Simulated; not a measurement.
**Stack of F-AlN-H chair under Ti2CO2 MXene, shifted by two thirds of the diagonal in a perpendicular field**

Wanted: the out-of-plane response of the stack of F-AlN-H chair under Ti2CO2 MXene, shifted by two thirds of the diagonal. A positive field points along +c.

Program: an electronic-structure code. Level of theory: plane-wave DFT, PBE-D3(BJ), built-in PAW. Results are calculated unless marked as measured.

## 1. The structure

The cell holds 9 atoms: 1 H, 1 N, 1 Al, 1 F, 2 O, 2 Ti and 1 C. Cell: a = 3.134 Å, b = 3.134 Å, c = 52.783 Å, α = 90.0°, β = 90.0°, γ = 120.0°. Regions: layer 1: F-AlN-H chair, 4 atoms (1 H, 1 N, 1 Al and 1 F); layer 2: Ti2CO2 MXene, 5 atoms (2 O, 2 Ti and 1 C). Vacuum lies along c.

## 2. Relaxation

The starting cell is a guess, so the in-plane lattice and the atoms are relaxed first, with the slab cut off from its images along the normal.

Contents of input.yaml:

```yaml
crystal:
  lattice:
    - [3.13412, 0.0, 0.0]
    - [-1.56706, 2.7142275385, 0.0]
    - [0.0, 0.0, 52.7830602236]
  atoms:
    - { symbol: H, position: [0.6666666667, 0.3333333333, 0.3969076426] }
    - { symbol: "N", position: [0.6666666667, 0.3333333333, 0.4162320242] }
    - { symbol: Al, position: [0.3333333333, 0.6666666667, 0.4283571264] }
    - { symbol: F, position: [0.3333333333, 0.6666666667, 0.4620800669] }
    - { symbol: O, position: [0.0, 0.0, 0.515127389] }
    - { symbol: Ti, position: [0.3333333333, 0.6666666667, 0.5359344055], spin: 1.0 }
    - { symbol: C, position: [0.6666666667, 0.3333333333, 0.5591098732] }
    - { symbol: Ti, position: [0.0, 0.0, 0.5822853409], spin: 1.0 }
    - { symbol: O, position: [0.3333333333, 0.6666666667, 0.6030923574] }
  periodic: [true, true, false]
magnetization:
  spin_polarized: true
kpoints:
  mp_grid: { grid: [12, 12, 1] }
hamiltonian:
  xc: pbe
  dispersion: d3bj
scf:
  occupations: { method: fermi_dirac, width: 0.05 }
  convergence: { dr2_threshold: 1.0e-09 }
relax:
  f_tol: 0.004
  max_steps: 90
  cell: {}
output:
  write_potential: true
  write_density: true
  volumetric_format: npy
```

Run with:

```console
$ dft run input.yaml --threads 4 --pin off --max-ram 6144MiB --backend cpu --events-out ev --progress --plain --runs-dir out
```

Numbers of over 12 decimals in the logs are rounded to 6 here.

What it wrote:

```text
Warning: relax.cell: scf.convergence.dr2_threshold = 1e-9 eV is looser than the 2.06373641674e-10 eV advised for a relaxation that steers and ends on the stress (1e-10 eV for each atom of the cell: 9, times the square of relax.cell.stress_2d_tol = 0.05 N/m over 20.9 Å (the atoms' height at the walk's start and 5 Å past either face), 2.394e-2 GPa, over a crystal's default 0.05). What an SCF threshold leaves in a stress goes as its square root, and in the free energy as the threshold itself, and one threshold admits the most on a small cell: [figures from the program's tests cut] Set scf.convergence.dr2_threshold to 2.06373641674e-10 eV or tighter. [rest of the remark cut]
Engine: dft, aarch64-unknown-linux-gnu
Pseudopotentials: kind: paw
Pseudopotential: H, paw, valence charge 1, recommended cutoff 420 eV (normal), H.paw
Pseudopotential: N, paw, valence charge 5, recommended cutoff 420 eV (normal), N.paw
Pseudopotential: Al, paw, valence charge 3, recommended cutoff 420 eV (normal), Al.paw
Pseudopotential: F, paw, valence charge 7, recommended cutoff 420 eV (normal), F.paw
Pseudopotential: O, paw, valence charge 6, recommended cutoff 420 eV (normal), O.paw
Pseudopotential: Ti, paw, valence charge 12, recommended cutoff 420 eV (normal), Ti.paw
Pseudopotential: C, paw, valence charge 4, recommended cutoff 420 eV (normal), C.paw
Functional definition: PBE
  parameter kappa = 0.804
  parameter beta = 0.066725
  exchange = pbe_x(kappa = kappa, mu = beta*pi^2/3)
  correlation = pbe_c(beta = beta)
Crystal: 9 atoms, lattice volume = 449.010 Å³
Basis set: ecut = 420 eV, 8709 PW (Γ), exchange–correlation on 48×48×720 points (8 copies of the dense FFT grid, shifted against one another)
Bands: 38, of which v1, the nominal top of the filled ones, is band 28 counted from 1 (27 counted from 0)
Symmetry: 6 space group operations
Space group: P3m1 (ITA 156), of the structure as read, at distance tolerance 7.7e-5 Å
Magnetic group: BNS 156.49 (UNI 1279), of the structure as read, at distance tolerance 7.7e-5 Å
k-points: 19 of 144 (time reversal used)
Non-local potential: H, projectors of the file, l = 0: 2, l = 1: 1
Non-local potential: N, projectors of the file, l = 0: 2, l = 1: 2, l = 2: 1
Non-local potential: Al, projectors of the file, l = 0: 2, l = 1: 2, l = 2: 1
Non-local potential: F, projectors of the file, l = 0: 2, l = 1: 2, l = 2: 1
Non-local potential: O, projectors of the file, l = 0: 2, l = 1: 2, l = 2: 1
Non-local potential: Ti, projectors of the file, l = 0: 3, l = 1: 2, l = 2: 3, l = 3: 1
Non-local potential: C, projectors of the file, l = 0: 2, l = 1: 2, l = 2: 1
PAW form: soft (Blöchl's): semilocal exchange-correlation on the pseudo side does not see the compensation charge
PAW one-centre angular grid: H, 110 points (default); XC on 64 Gauss nodes
PAW one-centre angular grid: N, 110 points (default); XC on 64 Gauss nodes
PAW one-centre angular grid: Al, 110 points (default); XC on 64 Gauss nodes
PAW one-centre angular grid: F, 110 points (default); XC on 64 Gauss nodes
PAW one-centre angular grid: O, 110 points (default); XC on 64 Gauss nodes
PAW one-centre angular grid: Ti, 590 points (default); XC on 64 Gauss nodes
PAW one-centre angular grid: C, 110 points (default); XC on 64 Gauss nodes
Starting moments: Σ|m| = 2 μB on 2 of 9 sites
Initial wavefunctions: pseudopotential atomic-orbital guess
Functional: x = pbe(κ = 0.804, μ = 0.219515), c = pbe(β = 0.066725)
SCF iter   1: F=—  HF=-8149.127492 eV  |F-HF|=—  |Δ(HF+E_count)|=         —  Δρ=4.68e-2 (↑4.68e-2 ↓3.86e-2)  dr2=3.80e1  dr2_m=7.58e-1  M=0.000 μB ∫|m|=0.622 μB  β_m=0.30  ethr=3.10e-3  ⟨swp⟩=13.1  Hψ=9730  notcnv=0  defer=5
Mixer restart at iter 1: flushing history
preconditioner: auto → Resta (q_TF=auto, 1.928 Å⁻¹)  ε∞=2.0  [insulator: Δε(μ)=1.514 eV  Ē_g=11.311 eV  σ=0.050 eV  W_gap=1.00  n_scr=32 (ndim 8)  ℏωp=11.1 eV  f_vac=0.735  D(μ)=0.00/eV (n_scr^D=0)  ε∞_Penn≈2.0  vacuum switching on, ρ_ref=9.3e-3 e/Å³]
spin=Collinear: Resta preconditioning applied to the charge; magnetization (m = ρ↑ − ρ↓) channel mixes plain (no charge-response kernel on spin).
SCF iter   2: F=—  HF=-8140.184712 eV  |F-HF|=—  |Δ(HF+E_count)|=    8.94e0  Δρ=1.65e-2 (↑1.65e-2 ↓1.40e-2)  dr2=3.58e0  dr2_m=3.26e-1  M=0.001 μB ∫|m|=0.742 μB  β_m=0.34  ethr=3.10e-3  ⟨swp⟩=5.1  Hψ=4551  notcnv=0  defer=90
SCF iter   3: F=—  HF=-8139.576379 eV  |F-HF|=—  |Δ(HF+E_count)|=   6.08e-1  Δρ=1.01e-2 (↑9.55e-3 ↓1.01e-2)  dr2=9.02e-1  dr2_m=1.42e-1  M=0.003 μB ∫|m|=0.563 μB  β_m=0.40  ethr=3.10e-3  ⟨swp⟩=4.8  Hψ=3576  notcnv=0  defer=92
SCF iter   4: F=—  HF=-8139.760659 eV  |F-HF|=—  |Δ(HF+E_count)|=   1.84e-1  Δρ=7.28e-3 (↑6.66e-3 ↓7.28e-3)  dr2=9.04e-1  dr2_m=5.73e-2  M=-0.039 μB ∫|m|=0.508 μB  β_m=0.45  ethr=1.61e-3  ⟨swp⟩=4.4  Hψ=2761  notcnv=0  defer=87
SCF iter   5: F=—  HF=-8140.029889 eV  |F-HF|=—  |Δ(HF+E_count)|=   2.69e-1  Δρ=5.12e-3 (↑4.54e-3 ↓5.12e-3)  dr2=1.95e0  dr2_m=2.16e-2  M=0.000 μB ∫|m|=0.378 μB  β_m=0.36  ethr=1.61e-3  ⟨swp⟩=4.3  Hψ=3029  notcnv=0  defer=97
SCF iter   6: F=—  HF=-8139.968764 eV  |F-HF|=—  |Δ(HF+E_count)|=   6.11e-2  Δρ=3.50e-3 (↑3.50e-3 ↓3.06e-3)  dr2=5.99e-1  dr2_m=1.15e-2  M=0.000 μB ∫|m|=0.290 μB  β_m=0.28  ethr=1.61e-3  ⟨swp⟩=3.3  Hψ=2437  notcnv=0  defer=100
SCF iter   7: F=—  HF=-8139.928383 eV  |F-HF|=—  |Δ(HF+E_count)|=         —  Δρ=2.63e-3 (↑2.63e-3 ↓1.40e-3)  dr2=1.37e-1  dr2_m=1.32e-2  M=-0.001 μB ∫|m|=0.177 μB  β_m=0.28  ethr=1.07e-3  ⟨swp⟩=4.3  Hψ=2403  notcnv=0  defer=92
SCF iter   8: F=—  HF=-8139.915324 eV  |F-HF|=—  |Δ(HF+E_count)|=   1.31e-2  Δρ=1.77e-3 (↑1.77e-3 ↓1.16e-3)  dr2=5.72e-3  dr2_m=7.83e-3  M=-0.013 μB ∫|m|=0.161 μB  β_m=0.45  ethr=2.44e-4  ⟨swp⟩=4.6  Hψ=2320  notcnv=0  defer=82
SCF iter   9: F=—  HF=-8139.920440 eV  |F-HF|=—  |Δ(HF+E_count)|=   5.12e-3  Δρ=9.40e-4 (↑9.40e-4 ↓8.51e-4)  dr2=4.12e-2  dr2_m=2.88e-3  M=-0.004 μB ∫|m|=0.097 μB  β_m=0.45  ethr=1.02e-5  ⟨swp⟩=3.9  Hψ=3436  notcnv=0  defer=96
SCF iter  10: F=—  HF=-8139.919547 eV  |F-HF|=—  |Δ(HF+E_count)|=   8.93e-4  Δρ=5.04e-4 (↑3.17e-4 ↓5.04e-4)  dr2=9.04e-3  dr2_m=5.94e-4  M=-0.005 μB ∫|m|=0.050 μB  β_m=0.45  ethr=1.02e-5  ⟨swp⟩=2.8  Hψ=2291  notcnv=0  defer=83
SCF iter  11: F=—  HF=-8139.919547 eV  |F-HF|=—  |Δ(HF+E_count)|=   9.62e-7  Δρ=2.98e-4 (↑2.98e-4 ↓1.63e-4)  dr2=1.16e-3  dr2_m=1.84e-4  M=-0.002 μB ∫|m|=0.029 μB  β_m=0.44  ethr=1.02e-5  ⟨swp⟩=1.9  Hψ=1986  notcnv=0  defer=81
[...]
relax step  11: F+E_penalty+E_count = -8141.19352975 eV  Δ(F+E_penalty+E_count) = -8.689e-5 eV  max|allowed force component| = 1.057e-3 eV/Å  Δτ_max = 0.0009 Å  P = -0.003 N/m  Ω = 425.160 Å³  energy of the carried Pulay correction = +5.351e-4 eV  fix = [c, alpha, beta]  reactions: c -0.000 N/m  (11 SCF iters, accepted)
iter 1 solved again at ethr=3.72e-7 eV; its pass at ethr=3.10e-3 eV (dr2=2.08e-4 eV) is discarded
SCF iter   1: F=—  HF=-8141.192986 eV  |F-HF|=—  |Δ(HF+E_count)|=         —  Δρ=2.95e-6 (↑2.95e-6 ↓2.95e-6)  dr2=2.77e-8  dr2_m=1.61e-12  M=0.000 μB ∫|m|=0.000 μB  β_m=0.65  ethr=3.72e-7  ⟨swp⟩=5.9  Hψ=16194  notcnv=0
eigensolver tolerance schedule: the retry pair's looser diagonalisation over-reported the residual by 7534.04 of it (diagonalisation noise at 9.49 of the residual, at the tolerance the schedule requests for it); recorded, not acted on — ethr = c·dr2/N_el stays at c = 1.0e-1
preconditioner: auto → LDOS  [metal: Δε(μ)=0.098 eV  Ē_g=9.662 eV  σ=0.050 eV  W_gap=0.44  n_scr=30 (ndim 8)  ℏωp=11.1 eV  f_vac=0.759  D(μ)=0.67/eV (n_scr^D=8)]
spin=Collinear: LDOS preconditioning applied to the charge; magnetization (m = ρ↑ − ρ↓) channel mixes plain (no charge-response kernel on spin).
SCF iter   2: F=—  HF=-8141.193022 eV  |F-HF|=—  |Δ(HF+E_count)|=   3.62e-5  Δρ=1.09e-6 (↑1.09e-6 ↓1.09e-6)  dr2=7.54e-9  dr2_m=3.28e-13  M=0.000 μB ∫|m|=0.000 μB  β_m=0.52  ethr=4.94e-11  ⟨swp⟩=5.9  Hψ=5144  notcnv=0
SCF iter   3: F=—  HF=-8141.193022 eV  |F-HF|=—  |Δ(HF+E_count)|=   3.28e-9  Δρ=5.24e-7 (↑5.24e-7 ↓5.24e-7)  dr2=1.83e-9  dr2_m=1.10e-13  M=0.000 μB ∫|m|=0.000 μB  β_m=0.54  ethr=1.35e-11  ⟨swp⟩=2.8  Hψ=2451  notcnv=0
SCF iter   4: F=—  HF=-8141.193022 eV  |F-HF|=—  |Δ(HF+E_count)|=   1.80e-9  Δρ=2.40e-7 (↑2.39e-7 ↓2.40e-7)  dr2=1.37e-9  dr2_m=1.84e-14  M=0.000 μB ∫|m|=0.000 μB  β_m=0.51  ethr=3.27e-12  ⟨swp⟩=2.7  Hψ=2516  notcnv=0
SCF iter   5: F=-8141.193022 eV  HF=-8141.193022 eV  |F-HF|=2.82e-11  |Δ(HF+E_count)|=  1.35e-10  Δρ=8.07e-8 (↑8.05e-8 ↓8.07e-8)  dr2=1.75e-10  dr2_m=6.02e-15  M=0.000 μB ∫|m|=0.000 μB  ethr=1.79e-12  ⟨swp⟩=13.7  Hψ=10601  notcnv=0
the starting moments were not kept: the SCF closed with an absolute magnetisation of 7.7e-8 μB, where they sum to 2 μB in size (2 sites). That is at most 0.1 of that sum. Measured as dr2_m measures the in/out step, that magnetisation stands 8.9e-16 eV from none, at or under the dr2_threshold of 1.0e-9 eV: it is no larger than a step whose dr2_m would equal this threshold.
SCF 12 converged in 5 iterations: F = -8141.193022 eV  dr2 = 1.75e-10
relax step  12: F+E_penalty+E_count = -8141.19302195 eV  Δ(F+E_penalty+E_count) = +5.078e-4 eV  max|allowed force component| = 1.068e-3 eV/Å  Δτ_max = 0.0000 Å  P = -0.011 N/m  Ω = 425.160 Å³  fix = [c, alpha, beta]  reactions: c -0.000 N/m  stress off target by 1.10e-2 N/m on what of the cell is left free  SCF on the basis re-selected at this cell (its energy is not comparable with the rows above)  (5 SCF iters)
basis re-selected at this cell: Δ(F+E_penalty+E_count) = +5.078e-4 eV, ΔP = -0.008 N/m vs the last step (what re-selecting the basis moved, of the pressure what is left beyond the Pulay correction that the steps carried, after the strain that the cell walked since its last selection, with what the two solves' SCF thresholds leave and, on support functions, any second-order correction that the steps lacked; it is no m [...]
WARN: The output density's exchange-correlation potential varies sharply where the density is thin. Do not read a vacuum level from v_tot or v_xc, or from such a field of the output density. On a cell that repeats whose density bears no net charge and no dipole along the vacuum's axis use v_es (v_loc + v_h of the components); under efield.dipole_correction with no amplitude use v_es + v_field, which holds any externa [...]
SCF converged after 5 iterations
Magnetization: 0.0000 μB (28.0000 up, 28.0000 down)
Absolute magnetization: 0.0000 μB (∫|ρ↑−ρ↓|, with the PAW one-centre terms)
Spin contamination: 0.0000 ħ² per cell (⟨S²⟩ above its minimum at these occupations)
Per-site moments (μB) at R_I (Å): [(6.017819951894446e-11, 0.423286), (-1.4085789193946753e-10, 0.423286), (-9.697016779466732e-11, 0.676896), (2.6645948687614796e-9, 0.676896), (9.373440083306834e-9, 0.809243), (-9.835310815468334e-9, 0.809243), (1.9753909690242818e-8, 0.901979), (-6.802302733550149e-9, 0.814632), (1.8731925153376596e-9, 0.814632)]
Free energy (F): -8141.193022 eV
Harris-Foulkes:  -8141.193022 eV  (|F-HF|=2.82e-11)
Internal energy: -8141.187972 eV  (E = F + TS)
E sigma→0 (E₀):  -8141.190497 eV
Entropy (-TS):   -0.005050 eV (-0.561 meV/atom)
Fermi energy:    -3.998365 eV
--- Per-component energies (eV) ---
  E_band       = -1165.609395
  E_kinetic    = 1364.627799
  E_local      = -345663.528604  (includes V_loc(G=0)·N_el)
  E_nonlocal   = 261.377930
  E_hartree    = 172045.670625
  E_xc         = -583.216183
  E_vxc        = -716.170438  (∫ρ·V_xc dr)
  E_paw        = -3302.624224  (= ΣΔE_a)
  E_vpaw       = -503.263573  (= ΣTr[D̂ρ^β])
  E_aug_tail   = 0.006082  (compensation charges beyond the density's cutoff)
  E_ewald      = 167738.139159
  E_disp       = -1.640555  (pairwise vdW)
  E_smearing   = -0.005050  (= −TS)
  E_closure    = -0.000000  (closes the sum)
  Σ components = -8141.193022   (vs F -8141.193022, Δ=0.00e0)
--- Forces (eV/Å), atoms counted from 1 ---
  atom   1  H      0.00000000     0.00000000    -0.00025709
  atom   2  N      0.00000000    -0.00000000    -0.00019487
  atom   3  Al     0.00000000     0.00000000     0.00103754
  atom   4  F     -0.00000000    -0.00000000    -0.00090648
  atom   5  O     -0.00000000    -0.00000000     0.00007188
  atom   6  Ti     0.00000000    -0.00000000     0.00075640
  atom   7  C     -0.00000000    -0.00000000    -0.00018146
  atom   8  Ti     0.00000000     0.00000000    -0.00072050
  atom   9  O      0.00000000     0.00000000     0.00012159
  max |Σ_I F_I| component: 2.73e-4 eV/Å
--- 2D stress c σ (N/m, compression-positive) ---
       -0.011006      -0.000000      -0.000000
        0.000000      -0.011006      -0.000000
       -0.000000      -0.000000      -0.000000
  P = ½ c Tr σ = -0.0110 N/m
--- Band table (eV; the first three rows and the last of 38) ---
  k-point 0 ↑: bands = [... 24 lower, -7.7971, -4.6200, -4.1422, -3.5947, -3.5947, -2.9754, -2.9754, -2.5100, ... 6 higher]
  k-point 1 ↑: bands = [... 24 lower, -7.7632, -4.5185, -4.3243, -4.0695, -3.9718, -2.7491, -2.5006, -2.3433, ... 6 higher]
  k-point 2 ↑: bands = [... 24 lower, -7.5142, -5.4647, -4.6391, -4.4945, -3.5194, -2.8698, -2.2567, -1.9942, ... 6 higher]
  k-point 18 ↓: bands = [... 24 lower, -7.6664, -6.6714, -6.3564, -6.2562, -2.5019, -2.0818, -2.0567, -1.2914, ... 6 higher]
  the weakly bound empty levels are not read free of the cell's end (no_gap_told)
--- Relaxed structure (10 steps of the walk, 10 accepted, 2 SCFs on fresh bases) ---
  F+E_penalty+E_count = -8141.19302195 eV   max|allowed force component| = 1.068e-3 eV/Å   (the final SCF, on the basis selected at the relaxed cell)
  cell:  # Å, volume = 425.1602 Å³
    - [3.049746, 0, 0]
    - [-1.524873, 2.641158, 0]
    - [0, 0, 52.7830602236]
  atoms:
    - { symbol: H, position: [0.666667, 0.333333, 0.402942] }
    - { symbol: N, position: [0.666667, 0.333333, 0.422383] }
    - { symbol: Al, position: [0.333333, 0.666667, 0.435119] }
    - { symbol: F, position: [0.333333, 0.666667, 0.466207] }
    - { symbol: O, position: [-1.9673351576879857e-17, -1.6219307559185734e-17, 0.513251] }
    - { symbol: Ti, position: [0.333333, 0.666667, 0.529640] }
    - { symbol: C, position: [0.666667, 0.333333, 0.554505] }
    - { symbol: Ti, position: [-2.0508714502190278e-17, -1.621930755918572e-17, 0.579068] }
    - { symbol: O, position: [0.333333, 0.666667, 0.596011] }
```

Elapsed: 4.2 min, on 4 threads of Arm Neoverse V2, shared host; peak memory 1.2 GiB.

Step by step:

| step | energy less that of the first step (eV) | largest force component (eV/Å) | volume (Å³) |
| --- | --- | --- | --- |
| 1 | 0.0000 | 3.7677 | 449.01 |
| 2 | -1.1385 | 1.8606 | 431.61 |
| 3 | -1.2598 | 0.5758 | 427.32 |
| 4 | -1.2843 | 0.1993 | 424.94 |
| 5 | -1.2855 | 0.0329 | 426.32 |
| 6 | -1.2860 | 0.0214 | 425.95 |
| 7 | -1.2861 | 0.0056 | 425.84 |
| 8 | -1.2861 | 0.0008 | 425.83 |
| 9* | -1.2731 | 0.0032 | 425.83 |
| 10 | -1.2737 | 0.0126 | 425.26 |
| 11 | -1.2738 | 0.0011 | 425.16 |
| 12* | -1.2733 | 0.0011 | 425.16 |

Relaxation steps marked * repeat the geometry before them on a plane-wave basis chosen anew for their cell, so energy and pressure can jump there.

The run keeps the 6 symmetry operations that it works with, so distortions that break them were not tested.

| cell as run | before | after | change |
| --- | --- | --- | --- |
| a (Å) | 3.134 | 3.050 | -2.7 % |
| b (Å) | 3.134 | 3.050 | -2.7 % |

The atoms that moved most (Å, along periodic axes as changes of fractional coordinates times the final cell, across vacuum about the mean position):

| atom | dx | dy | dz | length |
| --- | --- | --- | --- | --- |
| O9 | 0.000 | 0.000 | -0.374 | 0.374 |
| Al3 | 0.000 | 0.000 | 0.357 | 0.357 |
| Ti6 | 0.000 | 0.000 | -0.332 | 0.332 |
| N2 | 0.000 | 0.000 | 0.325 | 0.325 |
| H1 | 0.000 | 0.000 | 0.319 | 0.319 |
| C7 | 0.000 | 0.000 | -0.243 | 0.243 |
| F4 | 0.000 | 0.000 | 0.218 | 0.218 |
| Ti8 | 0.000 | 0.000 | -0.170 | 0.170 |

This step gave:

```yaml
energy_at_zero_smearing: -8141.1905 eV
```

The lattice constant a goes from 3.134 to 3.050 Å.

(Part 1 of 4 ends here.)

[Logs are printed without paths, hosts, clocks, repeated set-up lines and the standing remarks that a program may print on its own settings, such as how far it seeks lower states.]

[Hosts, paths, dates, database ids (printed as entryN), source tags and the programs' standing remarks are cut or masked in the printed files.]

[Maps of the electrostatic potential energy from the program leave out the sawtooth potential of an applied field or a dipole correction, so their vacuum need not be flat; planar profiles and work functions include it.]
